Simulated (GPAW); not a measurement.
Records of electronic-structure calculations.

## A GW chain in GPAW: GaS (GaSe-type monolayer)

The cell holds 4 atoms: 2 Ga and 2 S. Its edges and angles: a = 3.550 Å, b = 3.550 Å, c = 15.300 Å, α = 90.0°, β = 90.0°, γ = 120.0°. Vacuum lies along c.

```
Ga S
1.0
     3.54969    0.00000    0.00000
    -1.77484    3.07412    0.00000
     0.00000    0.00000   15.30000
Ga S
2 2
Cartesian
  0.0000 2.0494 8.8600
  0.0000 2.0494 6.4400
  1.7748 1.0247 9.9541
  1.7748 1.0247 5.3459
```

- method: DFT, LDA, plane waves, PAW (and 1 further level or step)
- program: GPAW 26.7.0
- settings of one run: cutoff 550 eV, GPAW PAW setups 1.2.1 data release, 9×9×1 k-mesh
- notes: Values taken over the cell’s volume include its vacuum. The start is a generated structure, not a measured one. Limits: no spin-orbit coupling. Bands and cutoff are finite, so the gap is not at the basis limit. The miss can reach some tenths of an eV and take either sign; the mesh is an error of its own.
- LDA gap: 2.48 eV, indirect
- G0W0 gap on the mesh: 3.96 eV
- GW settings: 9×9×1 mesh, 126 bands, screening to 48 eV, full frequency, Hilbert transform
- known limits: not at the basis limit; no spin-orbit coupling

G0W0 moves the gap on the mesh from 2.49 eV to 3.96 eV (+1.47 eV), with Z of 0.77 and 0.79 at the edges. Only 3 of the mesh's irreducible points were corrected, so a valley elsewhere could overtake.

Measured cost of this study's runs, whether or not they are used above (GPAW, LDA, GaS, 4 atoms), on shared hosts:

| run | k-mesh | cutoff | bands | screening cutoff | frequencies | hardware | wall time |
| --- | --- | --- | --- | --- | --- | --- | --- |
| relaxation | 9×9×1 | 550 eV | – | – | – | 16 MPI ranks of AMD EPYC 7R43 (Zen 3) | 31 s |
| SCF | 12×12×1 | 450 eV | – | – | – | 16 MPI ranks of AMD EPYC 7R43 (Zen 3) | 11 s |
| bands | – | 450 eV | – | – | – | 16 MPI ranks of AMD EPYC 7R43 (Zen 3) | 9.1 s |
| states at fixed density | 9×9×1 | 450 eV | 281 | – | – | 12 MPI ranks of AMD EPYC 7R43 (Zen 3) | 55 s |
| G0W0 | 9×9×1 | 450 eV | 126 | 48 eV | full frequency | 16 MPI ranks of AMD EPYC 7R43 (Zen 3) | 81 s |

Each time is that of one step. Some steps read the files of earlier runs, which need not all be listed here.

[Paths, hosts, dates, memory and timing lines, banners, echoed tables and standing remarks are left out of the program output.]

[Logs are printed without paths, hosts, clocks, repeated set-up lines and the standing remarks that a program may print on its own settings, such as how far it seeks lower states.]

[Runs of the session that timed out or met a known fault of the program may be left out.]

[Hosts, paths, dates, database ids (printed as entryN), source tags and the programs' standing remarks are cut or masked in the printed files.]
